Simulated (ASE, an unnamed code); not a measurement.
# Random rock-salt alloy of MnO and NiO (512 atoms): cheaper and dearer calculations compared, part 2 of 3

Aim: see how far forces, energy and pressure of random rock-salt alloy of MnO and NiO (512 atoms) move when the settings change, and what each change costs. A setting counts as converged where the r.m.s. difference of forces stays under 1 % of the r.m.s. force.

unnamed code; Kohn-Sham DFT, PBE, PAW (set soft_2), plane waves.

The cell: 160 Ni, 256 O and 96 Mn. The host structure and its lattice constant were typed by rule, without a check against the phase diagram. Without a Hubbard term or exact exchange, open shells on Mn and Ni are likely too delocalised. Only the Γ point is sampled, in a cell whose shortest periodic width is 17 Å.

So far. Step 3 (Dispersion D3(BJ)): Forces differ from the reference by 3.4 meV/Å r.m.s., 1.3 % of their size; the pressure by -3.7 GPa. The program warns that the dispersion model switches parameters near this geometry, so part of the change in forces and pressure may be an artefact.

## Step 4: Functional LDA

LDA has no gradient correction and tends to overbind.

This step: Kohn-Sham DFT, LDA, PAW (set soft_2), plane waves (unnamed code).

input.yaml

```yaml
crystal:
  lattice:
    - [17.11, 0.0, 0.0]
    - [0.0, 17.11, 0.0]
    - [0.0, 0.0, 17.11]
  atoms:
    [... the 512 atom lines of step 2 ...]
magnetization:
  spin_polarized: true
kpoints:
  mp_grid: { grid: [1, 1, 1] }
hamiltonian:
  xc: lda
scf:
  occupations: { method: gaussian, width: 0.025 }
output:
  forces: true
  stress: true
  populations: intrinsic
  dos:
    method: { smearing: { sigma: 0.1 } }
    de: 0.1
    projected: { site_lists: { Mn: [Mn], Ni: [Ni], O: [O] } }
  eigenvalues: true
```

Command:

```bash
> dft run input.yaml --threads 32 --pin off --max-ram 143360MiB --backend cuda --events-out ev --progress --plain --runs-dir out
```

Numbers of over 12 decimals in the logs are rounded to 6 here.

The log of the run:

```text
[...]
GPU FFT provider: cuFFT
GPU libraries: cuBLAS 13.8.1, cuFFT 12.4.0, cuSOLVER 12.3.2
[...]
Crystal: 512 atoms, lattice volume = 5008.988 Å³
Basis set: ecut = 420 eV, 97713 PW (Γ)
Bands: 3965, of which v1, the nominal top of the filled ones, is band 2928 counted from 1 (2927 counted from 0)
Symmetry: 1 space group operations
[...]
k-points: 1
[...]
Starting moments: Σ|m| = 752 μB on 256 of 512 sites
[...]
GPU buffer pool allocated for 1728000 grid points (all kernels)
[...]
SCF iter   1: F=—  HF=-1435414.060591 eV  |F-HF|=—  |Δ(HF+E_count)|=         —  Δρ=3.03e-1 (↑3.03e-1 ↓3.01e-1)  dr2=3.60e4  dr2_m=1.31e3  M=-13.921 μB ∫|m|=316.282 μB  β_m=0.30  ethr=3.10e-3
[...]
SCF iter   3: F=—  HF=-1434582.771592 eV  |F-HF|=—  |Δ(HF+E_count)|=    1.48e2  Δρ=2.45e-1 (↑2.45e-1 ↓2.38e-1)  dr2=2.62e4  dr2_m=4.08e2  M=-45.189 μB ∫|m|=535.979 μB  β_m=0.30  ethr=3.10e-3
[...]
SCF iter  10: F=—  HF=-1434356.386856 eV  |F-HF|=—  |Δ(HF+E_count)|=    7.25e0  Δρ=6.08e-2 (↑6.08e-2 ↓3.93e-2)  dr2=4.08e2  dr2_m=4.95e1  M=-24.133 μB ∫|m|=610.578 μB  β_m=0.30  ethr=3.10e-3
[...]
SCF iter  12: F=—  HF=-1434356.807434 eV  |F-HF|=—  |Δ(HF+E_count)|=    4.39e1  Δρ=4.73e-2 (↑4.73e-2 ↓3.48e-2)  dr2=2.31e2  dr2_m=3.38e1  M=-15.538 μB ∫|m|=606.046 μB  β_m=0.16  ethr=3.10e-3
[...]
SCF iter  82: F=—  HF=-1434351.971662 eV  |F-HF|=—  |Δ(HF+E_count)|=   5.24e-2  Δρ=8.63e-3 (↑8.15e-3 ↓8.63e-3)  dr2=7.11e0  dr2_m=1.66e0  M=-14.467 μB ∫|m|=628.417 μB  ethr=1.71e-8
[...]
iteration 82: the SCF's residuals had fallen too slowly under its mixing. It goes on by minimising its free energy, and can end on another state than longer mixing would; under `scf.algorithm: density_mixing` no SCF does so, but by `scf.convergence.dm_fallback`
SCF iter  83: F=—  HF=-1434352.102779 eV  |F-HF|=—  |Δ(HF+E_count)|=   1.31e-1  Δρ=7.08e-3 (↑5.38e-3 ↓7.08e-3)  dr2=8.83e0  dr2_m=7.60e-1  M=-13.053 μB ∫|m|=628.610 μB  ethr=1.71e-8
SCF iter  84: F=—  HF=-1434352.133951 eV  |F-HF|=—  |Δ(HF+E_count)|=   3.12e-2  Δρ=6.73e-3 (↑4.10e-3 ↓6.73e-3)  dr2=1.01e1  dr2_m=4.78e-1  M=-14.419 μB ∫|m|=627.855 μB  ethr=1.71e-8
[...]
SCF iter  90: F=—  HF=-1434351.960343 eV  |F-HF|=—  |Δ(HF+E_count)|=   5.54e-8  Δρ=8.30e-7 (↑8.14e-7 ↓8.30e-7)  dr2=3.05e-7  dr2_m=1.20e-8  M=-14.285 μB ∫|m|=628.120 μB  ethr=9.86e-11
SCF iter  91: F=-1434351.960343 eV  HF=-1434351.960343 eV  |F-HF|=4.19e-9  |Δ(HF+E_count)|=   2.79e-9  Δρ=1.56e-7 (↑8.03e-8 ↓1.56e-7)  dr2=3.76e-9  dr2_m=2.81e-10  M=-14.285 μB ∫|m|=628.120 μB  ethr=1.71e-12
SCF 1 converged in 91 iterations: F = -1434351.960343 eV  dr2 = 3.76e-9
[...]
SCF converged after 91 iterations
Stability not told: the check came to no verdict; the value that it reports is 8.7e-1 (residual 3.3e0): no lower mode is shown, and none is ruled out
Magnetization: -14.2851 μB (2920.8575 up, 2935.1425 down)
Absolute magnetization: 628.5177 μB (∫|ρ↑−ρ↓|, with the PAW one-centre terms)
[...]
Per-site moments (μB) at R_I (Å): [(-1.080571, 0.874072), (-0.080063, 0.870637), (3.773471, 0.886140), (-0.019181, 0.867777), (-3.743176, 0.879069), [...]
Free energy (F): -1434351.960343 eV
[...]
Internal energy: -1434351.851428 eV  (E = F + TS)
E sigma→0 (E₀):  -1434351.905886 eV
Entropy (-TS):   -0.108915 eV (-0.213 meV/atom)
Fermi energy:    13.534887 eV
[...]
Σ components = -1434351.960343   (vs F -1434351.960343, Δ=0.00e0)
--- Forces (eV/Å), atoms counted from 1 ---
[... 512 lines of forces left out ...]
  max |Σ_I F_I| component: 3.30e-5 eV/Å
--- Stress (GPa, compression-positive) ---
      -17.181394      -0.025677       0.055322
       -0.025677     -16.751334      -0.001372
        0.055322      -0.001372     -16.952790
  P = ⅓ Tr σ = -16.9618 GPa (-169.618 kbar)
--- Band table (eV) ---
[... left out ...]
--- intrinsic populations: 512 sites ---
  site symbol       q [e]    m [muB]
[... 512 lines, one an atom, left out ...]
  spilling = -0.000000 (of n_electrons = 5856.000000)
```

Elapsed: 6.8 min, on 1 × NVIDIA GB200 with 32 threads of Arm Neoverse V2, shared host; peak memory 23 GiB; 23 min of CPU time.

That memory is the host's; the program planned up to 67.8 GiB on the GPU.

Forces differ from the reference by 106 meV/Å r.m.s., 42 % of their size; the pressure by -18 GPa. The magnetic state differs (moment -14.3 against -22.0 μB), so this needn't be the setting's effect alone.

## Step 5: Cutoff 250 eV

The basis is cut, and this run measures the price in accuracy. It goes from 420 to 250 eV.

This step: Kohn-Sham DFT, PBE, PAW (set soft_2), plane waves (unnamed code).

input.yaml, the sections that differ from step 4:

```yaml
hamiltonian:
  xc: pbe
output:
  forces: true
  stress: true
  populations: true
  dos:
    method: { smearing: { sigma: 0.08 } }
    de: 0.1
    projected: { site_lists: { Mn: [Mn], Ni: [Ni], O: [O] } }
  eigenvalues: true
basis:
  ecutwfc: "250 eV"
# crystal, magnetization, kpoints, scf: as in step 4
```

The log of the run:

```text
Warning: basis.ecutwfc = 250 eV is below the records' recommended 420 eV, and the density's cutoff is lower with it unless basis.ecutrho_ratio is high enough to keep the records' density cutoff: compare with a run at a higher cutoff
[...]
GPU FFT provider: cuFFT
GPU libraries: cuBLAS 13.8.1, cuFFT 12.4.0, cuSOLVER 12.3.2
[...]
Crystal: 512 atoms, lattice volume = 5008.988 Å³
Basis set: ecut = 250 eV, 45025 PW (Γ), exchange–correlation on 180×180×180 points (8 copies of the dense FFT grid, shifted against one another)
Bands: 3965, of which v1, the nominal top of the filled ones, is band 2928 counted from 1 (2927 counted from 0)
Symmetry: 1 space group operations
[...]
k-points: 1
[...]
Starting moments: Σ|m| = 752 μB on 256 of 512 sites
[...]
GPU buffer pool allocated for 729000 grid points (all kernels)
[...]
SCF iter   1: F=—  HF=-1453739.490670 eV  |F-HF|=—  |Δ(HF+E_count)|=         —  Δρ=3.00e-1 (↑3.00e-1 ↓2.97e-1)  dr2=3.53e4  dr2_m=1.27e3  M=-13.241 μB ∫|m|=327.130 μB  β_m=0.30  ethr=3.10e-3
[...]
SCF iter  78: F=-1452740.994498 eV  HF=-1452740.994498 eV  |F-HF|=8.61e-9  |Δ(HF+E_count)|=  6.98e-10  Δρ=2.42e-7 (↑2.42e-7 ↓1.07e-7)  dr2=9.79e-9  dr2_m=7.62e-10  M=-24.639 μB ∫|m|=675.610 μB  ethr=1.00e-12
SCF 1 converged in 78 iterations: F = -1452740.994498 eV  dr2 = 9.79e-9
[...]
SCF converged after 78 iterations
Stability not told: the SCF's own minimisation came to no verdict on its close, and a probe of this close did not settle it; the lowest value that the minimisation read is 7.6e-1 (residual 6.4e-1): no lower mode is shown, and none is ruled out
Magnetization: -24.6390 μB (2915.6805 up, 2940.3195 down)
Absolute magnetization: 675.8942 μB (∫|ρ↑−ρ↓|, with the PAW one-centre terms)
[...]
Per-site moments (μB) at R_I (Å): [(-1.313667, 0.874072), (-0.086074, 0.870637), (3.931952, 0.886140), (-0.015727, 0.867777), (-3.905249, 0.879069), [...]
Free energy (F): -1452740.994498 eV
[...]
Internal energy: -1452740.901124 eV  (E = F + TS)
E sigma→0 (E₀):  -1452740.947811 eV
Entropy (-TS):   -0.093374 eV (-0.182 meV/atom)
Fermi energy:    13.789302 eV
[...]
--- Forces (eV/Å), atoms counted from 1 ---
[... 512 lines of forces left out ...]
  max |Σ_I F_I| component: 7.30e-3 eV/Å
--- Stress (GPa, compression-positive) ---
       -3.160549      -0.012226       0.057282
       -0.012226      -2.940727       0.002402
        0.057282       0.002402      -2.844807
  P = ⅓ Tr σ = -2.9820 GPa (-29.820 kbar)
--- Band table (eV) ---
[... left out ...]
--- Löwdin populations: 512 sites ---
  site symbol       q [e]    m [muB]
[... 512 lines, one an atom, left out ...]
  spilling = 0.003856 (of n_electrons = 5856.000000)
```

Run time: 3.8 min. Hardware: 1 × NVIDIA GB200 with 32 threads; peak memory 24 GiB.

That memory is the host's; the program planned up to 40 GiB on the GPU.

The program notes that the cutoff lies under the one recommended for these potentials.

Forces differ from the reference by 108 meV/Å r.m.s., 42 % of their size; the energy by +1869 meV/atom and the pressure by -4.1 GPa. The magnetic state differs (moment -24.6 against -22.0 μB), so this needn't be the setting's effect alone.

## Step 6: Cutoff 500 eV

The basis is enlarged, to see how much basis error the reference still holds. It goes from 420 to 500 eV.

Changes to input.yaml since step 5:

```diff
@@ -20,3 +20,3 @@
   dos:
-    method: { smearing: { sigma: 0.08 } }
+    method: { smearing: { sigma: 0.15 } }
     de: 0.1
@@ -25,2 +25,2 @@
 basis:
-  ecutwfc: "250 eV"
+  ecutwfc: "500 eV"
```

The log of the run:

```text
[...]
GPU FFT provider: cuFFT
GPU libraries: cuBLAS 13.8.1, cuFFT 12.4.0, cuSOLVER 12.3.2
[...]
Crystal: 512 atoms, lattice volume = 5008.988 Å³
Basis set: ecut = 500 eV, 127171 PW (Γ), exchange–correlation on 250×250×250 points (8 copies of the dense FFT grid, shifted against one another)
Bands: 3965, of which v1, the nominal top of the filled ones, is band 2928 counted from 1 (2927 counted from 0)
Symmetry: 1 space group operations
[...]
k-points: 1
[...]
Starting moments: Σ|m| = 752 μB on 256 of 512 sites
[...]
GPU buffer pool allocated for 1953125 grid points (all kernels)
[...]
SCF iter   1: F=—  HF=-1454639.717466 eV  |F-HF|=—  |Δ(HF+E_count)|=         —  Δρ=2.96e-1 (↑2.96e-1 ↓2.92e-1)  dr2=3.53e4  dr2_m=1.20e3  M=-12.473 μB ∫|m|=341.306 μB  β_m=0.30  ethr=3.10e-3
[...]
SCF iter   3: F=—  HF=-1453849.482816 eV  |F-HF|=—  |Δ(HF+E_count)|=    1.56e2  Δρ=2.35e-1 (↑2.35e-1 ↓2.19e-1)  dr2=2.30e4  dr2_m=4.18e2  M=-39.748 μB ∫|m|=573.615 μB  β_m=0.30  ethr=3.10e-3
[...]
SCF iter  10: F=—  HF=-1453699.214037 eV  |F-HF|=—  |Δ(HF+E_count)|=    7.41e0  Δρ=4.15e-2 (↑4.15e-2 ↓3.41e-2)  dr2=2.06e2  dr2_m=3.17e1  M=-19.118 μB ∫|m|=658.887 μB  β_m=0.30  ethr=2.69e-3
[...]
SCF iter  12: F=—  HF=-1453700.107362 eV  |F-HF|=—  |Δ(HF+E_count)|=    2.65e1  Δρ=3.90e-2 (↑3.90e-2 ↓3.14e-2)  dr2=1.57e2  dr2_m=2.84e1  M=-19.264 μB ∫|m|=663.138 μB  β_m=0.06  ethr=2.69e-3
[...]
SCF iter  59: F=—  HF=-1453700.349151 eV  |F-HF|=—  |Δ(HF+E_count)|=   2.14e-2  Δρ=8.59e-4 (↑8.59e-4 ↓6.30e-4)  dr2=8.31e-2  dr2_m=1.11e-2  M=-18.561 μB ∫|m|=675.221 μB  ethr=1.71e-8
[...]
SCF iter  61: F=—  HF=-1453700.345579 eV  |F-HF|=—  |Δ(HF+E_count)|=   7.50e-3  Δρ=2.36e-4 (↑2.36e-4 ↓1.23e-4)  dr2=7.26e-3  dr2_m=7.24e-4  M=-18.586 μB ∫|m|=675.147 μB  ethr=1.71e-8
[...]
SCF iter  67: F=-1453700.345483 eV  HF=-1453700.345483 eV  |F-HF|=2.89e-8  |Δ(HF+E_count)|=    0.00e0  Δρ=4.10e-7 (↑4.10e-7 ↓2.53e-7)  dr2=2.99e-8  dr2_m=2.44e-9  M=-18.553 μB ∫|m|=675.125 μB  ethr=1.70e-12
SCF iter  68: F=-1453700.345483 eV  HF=-1453700.345483 eV  |F-HF|=3.05e-8  |Δ(HF+E_count)|=  2.33e-10  Δρ=4.35e-7 (↑4.35e-7 ↓2.48e-7)  dr2=3.17e-8  dr2_m=2.65e-9  M=-18.553 μB ∫|m|=675.125 μB  ethr=1.00e-12
SCF 1 converged in 68 iterations: F = -1453700.345483 eV  dr2 = 3.17e-8
[...]
SCF converged after 68 iterations
[...]
Magnetization: -18.5526 μB (2918.7237 up, 2937.2763 down)
Absolute magnetization: 675.5380 μB (∫|ρ↑−ρ↓|, with the PAW one-centre terms)
[...]
Per-site moments (μB) at R_I (Å): [(-1.352529, 0.874072), (-0.089619, 0.870637), (3.890431, 0.886140), (-0.013555, 0.867777), (-3.873095, 0.879069), [...]
Free energy (F): -1453700.345483 eV
[...]
Internal energy: -1453700.258514 eV  (E = F + TS)
E sigma→0 (E₀):  -1453700.301999 eV
Entropy (-TS):   -0.086969 eV (-0.170 meV/atom)
Fermi energy:    14.108522 eV
[...]
Σ components = -1453700.345483   (vs F -1453700.345483, Δ=0.00e0)
--- Forces (eV/Å), atoms counted from 1 ---
[... 512 lines of forces left out ...]
  max |Σ_I F_I| component: 5.91e-5 eV/Å
--- Stress (GPa, compression-positive) ---
        0.944765      -0.000360       0.047733
       -0.000360       1.169871       0.005491
        0.047733       0.005491       1.238808
  P = ⅓ Tr σ = 1.1178 GPa (11.178 kbar)
--- Band table (eV) ---
[... left out ...]
--- Löwdin populations: 512 sites ---
  site symbol       q [e]    m [muB]
[... 512 lines, one an atom, left out ...]
  spilling = 0.004925 (of n_electrons = 5856.000000)
```

Wall time 7.5 min (1 × NVIDIA GB200 with 32 threads); peak memory 24 GiB.

That memory is the host's; the program planned up to 83.9 GiB on the GPU.

Forces differ from the reference by 14 meV/Å r.m.s., 5.5 % of their size; the energy by -4.8 meV/atom. The magnetic state differs (moment -18.6 against -22.0 μB), so this needn't be the setting's effect alone.

## Step 7: What each setting buys

Each row is set against the plane-wave reference (Kohn-Sham DFT, PBE, PAW (set soft_2), plane waves; r.m.s. force component 0.253 eV/Å). Energies are set beside the reference only for runs with its functional, potentials and electron count. The program adds a Pulay correction for the finite basis to its stress, so pressure follows the cutoff otherwise than in a code without one. Times are for 1 × NVIDIA GB200 with 32 threads of Arm Neoverse V2, shared host. The reference's time includes ELF and grids, which some other runs skip.

| run | Δ force, r.m.s. (meV/Å) | share of r.m.s. force (%) | Δ energy (meV/atom) | Δ pressure (GPa) | cycles | time | host memory (GiB) | planned on the GPU (GiB) | moment (μB) |
| --- | --- | --- | --- | --- | --- | --- | --- | --- | --- |
| reference | - | - | - | - | 78 | 75 s | 5.7 | 68 | -22.0 |
| dispersion D3(BJ) ‡ | 3.39 | 1.34 | - | -3.66 | 78 | 71 s | 5.5 | 68 | -22.0 |
| functional LDA † | 106 | 42.0 | - | -18.1 | 91 | 6.8 min | 23 | 68 | -14.3 |
| cutoff 250 eV † | 108 | 42.5 | 1869 | -4.12 | 78 | 3.8 min | 24 | 40 | -24.6 |
| cutoff 500 eV † | 13.8 | 5.46 | -4.80 | -0.0182 | 68 | 7.5 min | 24 | 84 | -18.6 |

† The run ended on another magnetic state or by a fallback minimiser, so its differences needn't be the setting's alone. ‡ The program warns that the dispersion model switches parameters near this geometry, so part of these differences may be an artefact.

## Step 8: The reference in detail

The comparisons rest on this run, so its electronic structure is set out here.

Length of the force by element:

| element | coordination | atoms | mean length of the force (eV/Å) | spread | least | most |
| --- | --- | --- | --- | --- | --- | --- |
| Mn | all | 96 | 0.628 | 0.275 | 0.205 | 1.47 |
| Ni | all | 160 | 0.368 | 0.136 | 0.0673 | 0.726 |
| O | all | 256 | 0.304 | 0.142 | 0.0278 | 0.780 |

Löwdin charges by element (they lack the spilled electrons, 0.056 e an atom on average):

| element | coordination | atoms | mean charge (e) | spread | least | most |
| --- | --- | --- | --- | --- | --- | --- |
| Mn | all | 96 | 1.19 | 0.0182 | 1.15 | 1.23 |
| Ni | all | 160 | 1.00 | 0.0201 | 0.946 | 1.06 |
| O | all | 256 | -0.963 | 0.0138 | -0.996 | -0.929 |

Magnetic moments by element:

| element | coordination | atoms | mean moment (μB) | spread | least | most |
| --- | --- | --- | --- | --- | --- | --- |
| Mn | all | 96 | -0.0763 | 3.82 | -3.92 | 3.91 |
| Ni | all | 160 | -0.0663 | 1.39 | -1.47 | 1.49 |
| O | all | 256 | -0.0094 | 0.102 | -0.274 | 0.269 |

States in the cell by windows of 1 eV, zero at the Fermi level; some projections on atomic orbitals stand beside the total:

| from (eV) | to (eV) | total up | total down | Ni d | Mn d |
| --- | --- | --- | --- | --- | --- |
| -18 | -9 | 0.0 | 0.0 | 0.0 | 0.0 |
| -9 | -8 | 4.3 | 4.1 | 0.6 | 0.9 |
| -8 | -7 | 112.9 | 117.3 | 17.0 | 19.2 |
| -7 | -6 | 165.8 | 165.3 | 30.8 | 27.2 |
| -6 | -5 | 294.1 | 301.9 | 121.7 | 62.1 |
| -5 | -4 | 175.1 | 163.9 | 61.8 | 23.6 |
| -4 | -3 | 29.4 | 29.7 | 18.1 | 13.5 |
| -3 | -2 | 289.3 | 298.9 | 364.9 | 156.2 |
| -2 | -1 | 419.3 | 432.5 | 604.8 | 121.2 |
| -1 | 0 | 144.9 | 144.0 | 132.8 | 81.4 |
| 0 | 1 | 143.5 | 132.3 | 186.6 | 24.9 |
| 1 | 2 | 127.4 | 130.9 | 40.3 | 183.6 |
| 2 | 3 | 107.4 | 99.4 | 3.1 | 159.4 |
| 3 | 4 | 61.8 | 55.4 | 1.5 | 63.7 |
| 4 | 5 | 13.2 | 14.5 | 0.4 | 1.1 |

The curve was stored every 0.100 eV, coarse against its broadening of 0.08 eV, so these counts are rough.

Between -26 and -18 eV lie 512 more states.

The stored curve holds about 3805 of the 5856 electrons; the rest, give or take the few that broadening carries across the Fermi level, lie in deeper levels below its range.

Not all projections were asked for or kept, so they needn't add up to the total.

(Continued in part 3 of 3.)

[Logs are printed without paths, hosts, clocks, repeated set-up lines and the standing remarks that a program may print on its own settings, such as how far it seeks lower states.]

[Hosts, paths, dates, database ids (printed as entryN), source tags and the programs' standing remarks are cut or masked in the printed files.]
